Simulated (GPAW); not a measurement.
# 1T-BiTeBr monolayer: work function by functional and basis, part 2 of 2

Aim: the work function of both faces of 1T-BiTeBr monolayer, and its spread over functionals and bases. Where a layer proves gapped, the work function hangs on where the smearing puts the Fermi level, and the band edges take its place.

GPAW 26.7.0; GPAW, PAW setups; layer in a repeated cell with vacuum, relaxation of atoms and in-plane cell (the session's first sound run).

So far, upper work function (eV): step 3 (the slab's potential, PBE, GPAW) 4.94; step 6 (LDA) 5.23; step 7 (revPBE) 4.83; step 8 (GPAW, PAW setups) 5.26; step 9 (mode fd, grid spacing 0.18 Å, PBE, GPAW) 4.94.

### Step 10. Atomic orbitals: mode = "lcao"

Atom-centred orbitals end a few angstrom from the surface, which tests how much the density's tail matters.

run.py

```python
import json
import numpy as np
from ase import Atoms
from gpaw import GPAW

slab = Atoms(
    ['Br', 'Bi', 'Te'],
    positions=[
        [2.17039, 1.25307, 9.00000],
        [0.00000, 0.00000, 10.81917],
        [0.00000, 2.50616, 12.56767]],
    cell=[[4.34079, 0.0, 0.0], [-2.17039, 3.75923, 0.0], [0.0, 0.0, 21.5677]],
    pbc=[True, True, False])

slab.calc = GPAW(mode='lcao', basis='dzp', h=0.18, xc='PBE', kpts={'size': (9, 9, 1), 'gamma': True},
                 occupations={'name': 'fermi-dirac', 'width': 0.05}, nbands='120%',
                 convergence={'density': 1e-05}, maxiter=200,
                 poissonsolver={'dipolelayer': 'xy'},
                 symmetry={'tolerance': 1e-3}, txt='slab.txt')
result = {}
energy = slab.get_potential_energy()
fermi = slab.calc.get_fermi_level()
v = slab.calc.get_electrostatic_potential().mean((0, 1)) - fermi
n = slab.calc.get_pseudo_density().mean((0, 1))
L = slab.cell[2, 2]
z = np.arange(len(v)) * L / len(v)
low, high = slab.positions[:, 2].min(), slab.positions[:, 2].max()
below, above = np.interp([low - 6.8, high + 6.8], z, v)
slopes = [np.interp(x, z, np.gradient(v, z)) for x in (low - 6.8, high + 6.8)]
eps = np.array([[slab.calc.get_eigenvalues(k, s) for k in range(len(slab.calc.get_ibz_k_points()))]
                for s in range(slab.calc.get_number_of_spins())]) - fermi
top, bottom = eps[eps < 0].max(), eps[eps > 0].min()
dipole = slab.get_dipole_moment()[2]
print(f'energy {energy:.4f} eV, Fermi level {fermi:.4f} eV, dipole {dipole:.5f} e A')
print(f'potential 6.8 A off the faces, from the Fermi level: lower {below:.4f} eV, upper {above:.4f} eV')
print(f'slope of the potential there: lower {slopes[0]:.5f}, upper {slopes[1]:.5f} eV/A')
print(f'nearest levels on the mesh: {top:.4f} and {bottom:.4f} eV')
print('magnetic moment', round(slab.get_magnetic_moment(), 3))
result.update(energy=energy, fermi=fermi, dipole=dipole, below=below, above=above, slopes=slopes, edges=[top, bottom],
              z=z.tolist(), v=v.tolist(), n=n.tolist(), positions=slab.positions.tolist(),
              forces=slab.get_forces(apply_constraint=False).tolist(), moments=slab.get_magnetic_moments().tolist())
json.dump(result, open('result.json', 'w'))
```

Run with:

```console
$ OMP_NUM_THREADS=1 OPENBLAS_NUM_THREADS=1 python run.py
```

Elapsed: 17 s, on 1 thread of AMD EPYC 9R14 (Zen 4), shared host; peak memory 0.3 GiB.

Numbers from this step:

| Property | Result |
| --- | --- |
| dipole along the normal | 0.06170 e·Å |
| levels nearest the Fermi level on the mesh | -0.8878, 0.7723 eV from the Fermi level |
| upper work function | 4.776 eV |
| lower work function | 5.459 eV |
| upper ionisation energy | 5.664 eV |

Electrostatic potential energy of an electron (without an applied field's), less the Fermi level, planar mean against z:

```csv
z (Å),"electrostatic potential energy of an electron (without an applied field's), less the Fermi level, planar mean (eV)"
0,5.12
1,5.46
2,5.46
3,5.46
4,5.46
5,5.46
6,5.46
7,5.44
8,4.17
9,-7.92
10,-1.81
11,-12.3
12,-5.49
13,-5.87
14,4.09
15,4.76
16,4.78
17,4.78
18,4.78
19,4.78
20,4.78
21,4.78
```

The highest filled level lies 0.888 eV under the Fermi level, so the ionisation energy from the upper face is 4.776 + 0.888 = 5.664 eV, against 5.793 eV in the base run.

### Step 11. Cost and result by level

Times are for 1 thread of AMD EPYC 9R14 (Zen 4), shared host. Results by setting:

```
no.         run  upper ionisation energy (eV)  time  memory (GiB)
  1          pw                         5.793  21 s          0.24
  2        RPBE                         5.712  21 s          0.24
  3  optPBE vdW                         5.986  31 s          0.47
  4         LDA                         6.022  20 s          0.23
  5      revPBE                         5.710  21 s          0.24
  6     vdW DF2                         6.105  30 s          0.47
  7          fd                         5.793  67 s          0.55
  8        lcao                         5.664  17 s           0.3
```

### Step 12. Side by side

Results and costs are gathered.

This step: comparison of work functions, dipole and cost (GPAW 26.7.0).

Ladder, by row:

```
      step  code  work function, upper (eV)  work function, lower (eV)  dipole (e Å)  wall time (s)  peak memory (GiB)  threads
        pw  GPAW                      4.938                      5.719        0.0702          20.65               0.24        1
      RPBE  GPAW                      4.821                      5.605       0.07047          20.72               0.24        1
optPBE-vdW  GPAW                      5.121                      5.903       0.07025          31.39               0.47        1
       LDA  GPAW                      5.227                       6.02       0.07135          20.01               0.23        1
    revPBE  GPAW                      4.826                      5.606       0.07007          20.95               0.24        1
   vdW-DF2  GPAW                      5.262                      6.051       0.07088           30.2               0.47        1
        fd  GPAW                      4.939                       5.72       0.07047           66.8               0.55        1
      lcao  GPAW                      4.776                      5.459        0.0617          16.87                0.3        1
```

### Step 13. Results

* work function, upper and lower face (Fermi level placed in the gap by the smearing): 4.938 and 5.719 eV
* ionisation energy from the upper face (highest filled level on the mesh): 5.79 eV
* electron affinity from the upper face (lowest empty Kohn-Sham level on the mesh): 4.20 eV
* dipole along the normal: 0.0702 e Å

**Reading.** With plane waves and PBE the ionisation energy from the upper face is 5.79 eV and the Kohn-Sham electron affinity 4.20 eV. The two faces differ by 0.78 eV, the step that the slab's dipole makes (e p/(ε0 A) gives 0.78 eV), so the dipole layer is needed. The levels nearest the Fermi level on the mesh lie 1.60 eV apart, so the slab is gapped there: the smearing puts the Fermi level inside the gap, and from either face the ionisation energy is the work function plus 0.85 eV. Both are Kohn-Sham levels on the mesh, and semilocal gaps are too small, so the affinity tends to come out too large and the ionisation energy too small. Work functions of a gapped slab move with the place of the Fermi level in the gap; over the runs without a planted fault the highest filled level on the mesh lies 5.66 (lcao) to 6.10 eV (vdW-DF2) under the upper vacuum level. With elements this heavy, spin-orbit coupling can move band edges by tenths of an eV. The relaxation of atoms and cell ran in a fully periodic cell without the dipole layer, so the atoms of this polar layer felt a small spurious field. The layer's cell and atoms come from the relaxation; spin-orbit coupling and temperature are left out.

[Logs are printed without paths, hosts, clocks, repeated set-up lines and the standing remarks that a program may print on its own settings, such as how far it seeks lower states.]

[Hosts, paths, dates, database ids (printed as entryN), source tags and the programs' standing remarks are cut or masked in the printed files.]
